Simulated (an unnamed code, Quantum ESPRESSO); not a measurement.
**GaP (F-43m): phonons by linear response**

How does GaP (F-43m) vibrate, and is this structure a minimum?

Calculated with Quantum ESPRESSO 7.5; DFT LDA, scalar-relativistic, plane waves, PseudoDojo norm-conserving pseudopotentials.

### 1. The starting structure

It takes space group F-43m (No. 216, cubic). Conventional cell: a = 5.451 Å, b = 5.451 Å, c = 5.451 Å, α = 90.00°, β = 90.00°, γ = 90.00°. Nearest to Ga lie 4 P at 2.36 Å. P has 4 Ga at 2.36 Å nearest. Farther neighbours, and contacts between anions beyond the nearest, are not listed.

### 2. A first look

Before anything dear is run, a loose run with smearing shows whether this is a metal and how far the cell is from rest.

probe.in reads:

```
&control
   calculation = 'scf'
   prefix = 'x'
   outdir = './tmp'
   pseudo_dir = './pseudo'
   tprnfor = .true.
   tstress = .true.
   verbosity = 'high'
/
&system
   ibrav = 0
   nat = 2
   ntyp = 2
   ecutwfc = 80.0
   occupations = 'smearing'
   smearing = 'gaussian'
   degauss = 0.01
/
&electrons
   conv_thr = 1.0d-07
   mixing_beta = 0.7
   electron_maxstep = 100
/
ATOMIC_SPECIES
 Ga     69.7230  Ga.upf
 P      30.9738  P.upf
CELL_PARAMETERS angstrom
    -2.725250000    0.000000000    2.725250000
     0.000000000    2.725250000    2.725250000
    -2.725250000    2.725250000    0.000000000
ATOMIC_POSITIONS crystal
 Ga     0.000000000   0.000000000   0.000000000
 P      0.250000000   0.250000000   0.250000000
K_POINTS automatic
 6 6 6 0 0 0
```

Launch:

```
> OMP_NUM_THREADS=1 mpirun -n 4 pw.x -nk 4 -in probe.in > probe.out
```

The program printed:

```text
[banners, grids and lines that vanish by symmetry left out]
Program PWSCF v.7.5
     Message from routine setup:
     using ibrav=0 with symmetry is DISCOURAGED, use correct ibrav instead
[...]
kinetic-energy cutoff     =      80.0000  Ry
     charge density cutoff     =     320.0000  Ry
     scf convergence threshold =      1.0E-07
[...]
(   1   4   0   0   0   0   0)
[...]
24 Sym. Ops. (no inversion) found
[...]
(     0          1          0      )
                  (     0          0          1      )
                  (  0.0000000  1.0000000  0.0000000 )
                  ( -0.0000000 -0.0000000  1.0000000 )
[...]
(     1          0         -1      )
                  (     0          0         -1      )
                  ( -0.0000000 -1.0000000  0.0000000 )
[...]
(     0          1         -1      )
                  ( -0.0000000  0.0000000 -1.0000000 )
                  (  0.0000000  1.0000000  0.0000000 )
[...]
(    -1          0          1      )
                  (    -1          0          0      )
                  ( -0.0000000 -0.0000000  1.0000000 )
                  (  0.0000000 -1.0000000 -0.0000000 )
[...]
number of k points=    16  Gaussian smearing, width (Ry)=  0.0100
[...]
End of self-consistent calculation
[...]
the Fermi energy is     8.2342 ev
!    total energy              =    -166.69658619 Ry
[...]
convergence has been achieved in   6 iterations
     atom    1 type  1   force =     0.00000000    0.00000000    0.00000000
     atom    2 type  2   force =     0.00000000    0.00000000   -0.00000000
     Total force =     0.000000     Total SCF correction =     0.000000
          total   stress  (Ry/bohr**3)                   (kbar)     P=      -29.08
[...]
XML data file, charge density, pseudopotentials, collected wavefunctions

   JOB DONE.
```

Run time: 5.3 s. Hardware: 4 MPI ranks of Intel Xeon Platinum 8259CL at 2.50GHz (Skylake/Cascade Lake), shared host; peak memory of a rank 0.07 GiB; 20 s of CPU time.

This step gave:

```
volume per atom   : 20.24 Å³
pressure          : -2.908 GPa
gap on the k-mesh : 1.498 eV
```

A gap of 1.5 eV opens on this mesh, so the crystal is taken as an insulator; the start stands at -2.9 GPa.

### 3. Relaxing the cell and atoms

The relaxation runs at a cutoff a fifth above that of the response, since stress converges more slowly with the basis than frequencies do. Forces and stress are brought to rest with tight thresholds.

relax.in reads:

```
&control
   calculation = 'vc-relax'
   prefix = 'x'
   outdir = './tmp'
   pseudo_dir = './pseudo'
   tprnfor = .true.
   tstress = .true.
   forc_conv_thr = 2.0d-05
   etot_conv_thr = 1.0d-07
   nstep = 40
/
&system
   ibrav = 0
   nat = 2
   ntyp = 2
   ecutwfc = 96
   occupations = 'fixed'
   nbnd = 11
/
&electrons
   conv_thr = 1.0d-11
   mixing_beta = 0.7
   electron_maxstep = 100
/
&ions
/
&cell
   press_conv_thr = 0.2
/
ATOMIC_SPECIES
 Ga     69.7230  Ga.upf
 P      30.9738  P.upf
CELL_PARAMETERS angstrom
    -2.725250000    0.000000000    2.725250000
     0.000000000    2.725250000    2.725250000
    -2.725250000    2.725250000    0.000000000
ATOMIC_POSITIONS crystal
 Ga     0.000000000   0.000000000   0.000000000
 P      0.250000000   0.250000000   0.250000000
K_POINTS automatic
 8 8 8 0 0 0
```

Launch:

```
> OMP_NUM_THREADS=1 mpirun -n 4 pw.x -nk 4 -in relax.in > relax.out
```

The program printed:

```text
[banners, grids and lines that vanish by symmetry left out]
[banner, memory and clock lines left out]
Program PWSCF v.7.5

[...]
kinetic-energy cutoff     =      96.0000  Ry
     charge density cutoff     =     384.0000  Ry
     scf convergence threshold =      1.0E-11
[...]
energy convergence thresh.=      1.0E-07
     force convergence thresh. =      2.0E-05
     press convergence thresh. =      2.0E-01
                           (   1   4   0   0   0   0   0)
[...]
24 Sym. Ops. (no inversion) found
[...]
number of k points=    29
[...]
End of self-consistent calculation
[...]
highest occupied, lowest unoccupied level (ev):     7.3597    8.8595
!    total energy              =    -166.69775683 Ry
[...]
convergence has been achieved in  10 iterations
     atom    1 type  1   force =    -0.00000000   -0.00000000   -0.00000000
     atom    2 type  2   force =     0.00000000    0.00000000    0.00000000
     Total force =     0.000000     Total SCF correction =     0.000000
          total   stress  (Ry/bohr**3)                   (kbar)     P=      -29.11
[...]
number of bfgs steps    =   0
[...]
CELL_PARAMETERS (angstrom)
[...]
ATOMIC_POSITIONS (crystal)
Ga               0.0000000000       -0.0000000000        0.0000000000
P                0.2500000000        0.2500000000        0.2500000000
[...]
New effective cutoffs (rho, wfc):  386.36   96.94
[...]
End of self-consistent calculation
[...]
highest occupied, lowest unoccupied level (ev):     7.5560    9.0336
!    total energy              =    -166.69839493 Ry
[...]
convergence has been achieved in   7 iterations
     atom    1 type  1   force =     0.00000000    0.00000000    0.00000000
     atom    2 type  2   force =     0.00000000   -0.00000000    0.00000000
     Total force =     0.000000     Total SCF correction =     0.000000
          total   stress  (Ry/bohr**3)                   (kbar)     P=      -17.27
[...]
number of bfgs steps    =   1
[...]
CELL_PARAMETERS (angstrom)
ATOMIC_POSITIONS (crystal)
Ga               0.0000000000        0.0000000000       -0.0000000000
P                0.2500000000        0.2500000000        0.2500000000
[...]
New effective cutoffs (rho, wfc):  391.89   98.32
[...]
End of self-consistent calculation
[...]
highest occupied, lowest unoccupied level (ev):     7.8428    9.2779
!    total energy              =    -166.69871300 Ry
[...]
convergence has been achieved in   9 iterations
     atom    1 type  1   force =     0.00000000    0.00000000   -0.00000000
     atom    2 type  2   force =    -0.00000000   -0.00000000    0.00000000
     Total force =     0.000000     Total SCF correction =     0.000000
          total   stress  (Ry/bohr**3)                   (kbar)     P=        1.15
[...]
number of bfgs steps    =   2
[...]
CELL_PARAMETERS (angstrom)
ATOMIC_POSITIONS (crystal)
[...]
New effective cutoffs (rho, wfc):  391.54   98.24
[...]
End of self-consistent calculation
[...]
highest occupied, lowest unoccupied level (ev):     7.8248    9.2627
!    total energy              =    -166.69871431 Ry
[...]
convergence has been achieved in   7 iterations
     atom    1 type  1   force =    -0.00000000   -0.00000000   -0.00000000
     atom    2 type  2   force =     0.00000000    0.00000000    0.00000000
     Total force =     0.000000     Total SCF correction =     0.000000
          total   stress  (Ry/bohr**3)                   (kbar)     P=       -0.04
[...]
number of bfgs steps    =   3
[...]
small trust_radius: resetting bfgs history
[...]
CELL_PARAMETERS (angstrom)
ATOMIC_POSITIONS (crystal)
[...]
New effective cutoffs (rho, wfc):  391.55   98.24
[...]
End of self-consistent calculation
[...]
highest occupied, lowest unoccupied level (ev):     7.8251    9.2629
!    total energy              =    -166.69871431 Ry
[...]
convergence has been achieved in   4 iterations
     atom    1 type  1   force =    -0.00000000    0.00000000   -0.00000000
     atom    2 type  2   force =     0.00000000    0.00000000    0.00000000
     Total force =     0.000000     Total SCF correction =     0.000000
          total   stress  (Ry/bohr**3)                   (kbar)     P=       -0.02
[...]
bfgs converged in   5 scf cycles and   4 bfgs steps
     End of BFGS Geometry Optimization
     Final enthalpy           =    -166.6987143098 Ry
     File ./tmp/x.bfgs deleted, as requested
[...]
CELL_PARAMETERS (angstrom)
ATOMIC_POSITIONS (crystal)
Ga               0.0000000000        0.0000000000        0.0000000000
P                0.2500000000        0.2500000000        0.2500000000
[...]
Final scf calculation at the relaxed structure.
[...]
kinetic-energy cutoff     =      96.0000  Ry
     charge density cutoff     =     384.0000  Ry
     scf convergence threshold =      1.0E-13
[...]
press convergence thresh. =      2.0E-01
                           (   1   4   0   0   0   0   0)
[...]
24 Sym. Ops. (no inversion) found
[...]
number of k points=    29
[...]
End of self-consistent calculation
[...]
highest occupied, lowest unoccupied level (ev):     7.8251    9.2629
!    total energy              =    -166.69871222 Ry
[...]
convergence has been achieved in  13 iterations
     atom    1 type  1   force =    -0.00000000    0.00000000   -0.00000000
     atom    2 type  2   force =     0.00000000   -0.00000000    0.00000000
     Total force =     0.000000     Total SCF correction =     0.000000
          total   stress  (Ry/bohr**3)                   (kbar)     P=       -0.02
[...]
XML data file, charge density, pseudopotentials, collected wavefunctions
```

The job ended after 55 s (4 MPI ranks; peak memory of a rank 0.08 GiB).

Relaxation path:

```csv
step,energy less that of the first step (eV),largest force (eV/Å),pressure (GPa),volume (Å³)
1,0.0000,0.0000,-2.91,40.48
2,-0.0087,0.0000,-1.73,39.88
3,-0.0130,0.0000,0.11,39.04
4,-0.0130,0.0000,0.00,39.09
5,-0.0130,0.0000,0.00,39.09
6,-0.0130,0.0000,0.00,39.09
```

```csv
"conventional cell, symmetrised",before,after,change
a (Å),5.451,5.387,-1.2 %
b (Å),5.451,5.387,-1.2 %
c (Å),5.451,5.387,-1.2 %
volume (Å³/atom),20.24,19.55,-3.4 %
```

The relaxed structure:

```cif
data_structure
_symmetry_space_group_name_H-M 'P 1'
_symmetry_Int_Tables_number 1
_cell_length_a 3.8095
_cell_length_b 3.8095
_cell_length_c 3.8095
_cell_angle_alpha 60.000
_cell_angle_beta 60.000
_cell_angle_gamma 60.000
_cell_volume 39.09
loop_
_atom_site_label
_atom_site_type_symbol
_atom_site_fract_x
_atom_site_fract_y
_atom_site_fract_z
_atom_site_occupancy
Ga1 Ga 0.00000 0.00000 0.00000 1
P2 P 0.25000 0.25000 0.25000 1
```

The last row of the table of steps is pw.x's closing run on a basis chosen anew for the final cell, so its energy can jump.

Read from the output:

```yaml
volume_per_atom: 19.55 Å³
pressure: -0.002 GPa
gap_on_the_k_mesh: 1.438 eV
```

The volume changes by -3.4 % from the cell with which this run began.

### 4. Ground state

The response is built on this ground state, so it is converged far tighter than an energy would need. With a gap, occupations are fixed, which also allows the response to an electric field.

scf.in reads:

```
&control
   calculation = 'scf'
   prefix = 'x'
   outdir = './tmp'
   pseudo_dir = './pseudo'
   tprnfor = .true.
   tstress = .true.
/
&system
   ibrav = 0
   nat = 2
   ntyp = 2
   ecutwfc = 80.0
   occupations = 'fixed'
   nbnd = 11
/
&electrons
   conv_thr = 1.0d-12
   mixing_beta = 0.7
   electron_maxstep = 100
/
ATOMIC_SPECIES
 Ga     69.7230  Ga.upf
 P      30.9738  P.upf
CELL_PARAMETERS angstrom
    -2.693730922    0.000000000    2.693730922
     0.000000000    2.693730922    2.693730922
    -2.693730922    2.693730922    0.000000000
ATOMIC_POSITIONS crystal
 Ga     0.000000000   0.000000000   0.000000000
 P      0.250000000   0.250000000   0.250000000
K_POINTS automatic
 8 8 8 0 0 0
```

Launch:

```
> OMP_NUM_THREADS=1 mpirun -n 4 pw.x -nk 4 -in scf.in > scf.out
```

The program printed:

```text
[banners, grids and lines that vanish by symmetry left out]
[banner, memory and clock lines left out]
Program PWSCF v.7.5

[...]
kinetic-energy cutoff     =      80.0000  Ry
     charge density cutoff     =     320.0000  Ry
     scf convergence threshold =      1.0E-12
[...]
(   1   4   0   0   0   0   0)
[...]
24 Sym. Ops. (no inversion) found
[...]
number of k points=    29
[...]
End of self-consistent calculation
[...]
highest occupied, lowest unoccupied level (ev):     7.8252    9.2629
!    total energy              =    -166.69867242 Ry
[...]
convergence has been achieved in  11 iterations
     atom    1 type  1   force =     0.00000000    0.00000000   -0.00000000
     atom    2 type  2   force =     0.00000000    0.00000000    0.00000000
     Total force =     0.000000     Total SCF correction =     0.000000
          total   stress  (Ry/bohr**3)                   (kbar)     P=       -0.29
[...]
XML data file, charge density, pseudopotentials, collected wavefunctions
```

It took 12 s on 4 MPI ranks; peak memory of a rank 0.07 GiB; 46 s of CPU time.

Numbers from this step:

* pressure: -0.02900 GPa

The cell stands at -0.029 GPa, close enough for phonons.

### 5. Phonons on a q mesh

Linear response treats each wavevector in the unit cell, with no supercell; the 4×4×4 mesh fixes the range of the force constants to be had.

ph.in reads:

```
phonons
&inputph
   prefix = 'x'
   outdir = './tmp'
   fildyn = 'x.dyn'
   tr2_ph = 1.0d-18
   epsil = .true.
   ldisp = .true.
   nq1 = 4
   nq2 = 4
   nq3 = 4
/
```

Launch:

```
> OMP_NUM_THREADS=1 mpirun -n 4 ph.x -nk 4 -in ph.in > ph.out
```

The program printed:

```text
[banners, grids and lines that vanish by symmetry left out]
[banner, memory and clock lines left out]
Program PHONON v.7.5

[...]
(   1   4   0   0   0   0   0)
[...]
(   8 q-points):
[...]
kinetic-energy cut-off    =      80.0000  Ry
     charge density cut-off    =     320.0000  Ry
     convergence threshold     =      1.0E-18
[...]
(   1   4   0   0   0   0   0)
[...]
q = (   0.0000000   0.0000000   0.0000000 )
     25 Sym.Ops. (with q -> -q+G )
     G cutoff =  420.0746  (  25605 G-vectors)     FFT grid: ( 45, 45, 45)
     number of k points=    29
[...]
Mode symmetry, T_d (-43m)  point group:
     Dielectric constant
[...]
End of electric fields calculation
          Dielectric constant in cartesian axis
          (      11.587910766       0.000000000      -0.000000000 )
          (       0.000000000      11.587910766      -0.000000000 )
          (      -0.000000000      -0.000000000      11.587910766 )
          Effective charges (d Force / dE) in cartesian axis without acoustic sum rule applied (asr)
           atom    1  Ga    Mean Z*:        2.04106
      Ex  (        2.04106       -0.00000       -0.00000 )
      Ey  (        0.00000        2.04106        0.00000 )
      Ez  (       -0.00000       -0.00000        2.04106 )
           atom    2  P     Mean Z*:       -2.16062
      Ex  (       -2.16062       -0.00000       -0.00000 )
      Ey  (        0.00000       -2.16062        0.00000 )
      Ez  (       -0.00000        0.00000       -2.16062 )
          Effective charges Sum: Mean:       -0.11956
[...]
Effective charges (d Force / dE) in cartesian axis with asr applied:
           atom    1  Ga    Mean Z*:        2.10084
[...]
atom    2  P     Mean Z*:       -2.10084
[...]
Representation #   1 modes #   1   2   3
[...]
End of self-consistent calculation
     Convergence has been achieved
     Representation #   2 modes #   4   5   6
[...]
End of self-consistent calculation
     Convergence has been achieved
[...]
Dielectric constant in cartesian axis
          (      11.587910766       0.000000000      -0.000000000 )
          (       0.000000000      11.587910766      -0.000000000 )
          (      -0.000000000      -0.000000000      11.587910766 )
          Effective charges (d Force / dE) in cartesian axis without acoustic sum rule applied (asr)
           atom    1  Ga    Mean Z*:        2.04106
      Ex  (        2.04106       -0.00000       -0.00000 )
      Ey  (        0.00000        2.04106        0.00000 )
[...]
freq (    1) =       1.993834 [THz] =      66.507142 [cm-1]
     freq (    2) =       1.993834 [THz] =      66.507142 [cm-1]
     freq (    3) =       4.837505 [THz] =     161.361784 [cm-1]
     freq (    4) =      10.872432 [THz] =     362.665282 [cm-1]
     freq (    5) =      10.872432 [THz] =     362.665282 [cm-1]
     freq (    6) =      11.560082 [THz] =     385.602821 [cm-1]
     Mode symmetry, C_3v (3m)   point group:
     freq (   1-   2) =         66.5  [cm-1]   --> E    L_3
     freq (   3-   3) =        161.4  [cm-1]   --> A_1  L_1
     freq (   4-   5) =        362.7  [cm-1]   --> E    L_3
     freq (   6-   6) =        385.6  [cm-1]   --> A_1  L_1
[...]
Mode symmetry, C_3v (3m)   point group:
[...]
Representation #   1 mode #   1
     Convergence has been achieved
     Representation #   2 mode #   2
     Convergence has been achieved
     Representation #   3 modes #   3   4
     Convergence has been achieved
     Representation #   4 modes #   5   6
     Convergence has been achieved
[...]
q = (    0.353553391  -0.353553391   0.353553391 )
     freq (    1) =       2.371997 [THz] =      79.121300 [cm-1]
     freq (    2) =       2.371997 [THz] =      79.121300 [cm-1]
     freq (    3) =       6.986660 [THz] =     233.049896 [cm-1]
     freq (    4) =      10.882455 [THz] =     362.999642 [cm-1]
     freq (    5) =      10.882455 [THz] =     362.999642 [cm-1]
     freq (    6) =      11.111472 [THz] =     370.638810 [cm-1]
     Mode symmetry, C_3v (3m)   point group:
     freq (   1-   2) =         79.1  [cm-1]   --> E    L_3
     freq (   3-   3) =        233.0  [cm-1]   --> A_1  L_1
     freq (   4-   5) =        363.0  [cm-1]   --> E    L_3
     freq (   6-   6) =        370.6  [cm-1]   --> A_1  L_1
[...]
Mode symmetry, C_2v (mm2)  point group:
[...]
Convergence has been achieved
     Convergence has been achieved
     Convergence has been achieved
     Convergence has been achieved
     Convergence has been achieved
     End of self-consistent calculation
     Convergence has been achieved
[...]
q = (    0.000000000   0.353553391   0.000000000 )
     freq (    1) =       2.672504 [THz] =      89.145122 [cm-1]
     freq (    2) =       2.672504 [THz] =      89.145122 [cm-1]
     freq (    3) =       4.993820 [THz] =     166.575891 [cm-1]
     freq (    4) =      10.808799 [THz] =     360.542740 [cm-1]
     freq (    5) =      10.808799 [THz] =     360.542740 [cm-1]
     freq (    6) =      11.614672 [THz] =     387.423767 [cm-1]
     Mode symmetry, C_2v (mm2)  point group:
     freq (   1-   1) =         89.1  [cm-1]   --> B_1  D_3  S_3
     freq (   2-   2) =         89.1  [cm-1]   --> B_2  D_4  S_4
     freq (   3-   3) =        166.6  [cm-1]   --> A_1  D_1  S_1
     freq (   4-   4) =        360.5  [cm-1]   --> B_1  D_3  S_3
     freq (   5-   5) =        360.5  [cm-1]   --> B_2  D_4  S_4
     freq (   6-   6) =        387.4  [cm-1]   --> A_1  D_1  S_1
[...]
Mode symmetry, C_s (m)     point group:
[...]
Representation #   1 mode #   1
[...]
End of self-consistent calculation
     Convergence has been achieved
     Representation #   2 mode #   2
[...]
[... iterations left out ...]
      iter #   5   av.it.:  14.8
      thresh= 5.484E-06 alpha_mix =  0.700 |ddv_scf|^2 =  3.647E-10
```

Run time: 50 min. Hardware: 4 MPI ranks; 3.3 h of CPU time.

The run was cut off at its time limit.

(Part 1 of 2 ends here.)

[Long decimals in the printed logs are rounded to 6 places.]

[Host names, launcher messages, clock columns and parts of forces and stress are left out of these logs.]

[Logs are printed without paths, hosts, clocks, repeated set-up lines and the standing remarks that a program may print on its own settings, such as how far it seeks lower states.]

[Hosts, paths, dates, database ids (printed as entryN), source tags and the programs' standing remarks are cut or masked in the printed files.]

[Where Elk ran, warnings of its patched build on accuracy (core leakage, angular cutoffs, spin-orbit splittings, empty states, lower magnetic states) are left out.]

[Sessions in which a second program contradicted a gradient-corrected response are left out of this set, so agreement between programs is selected.]
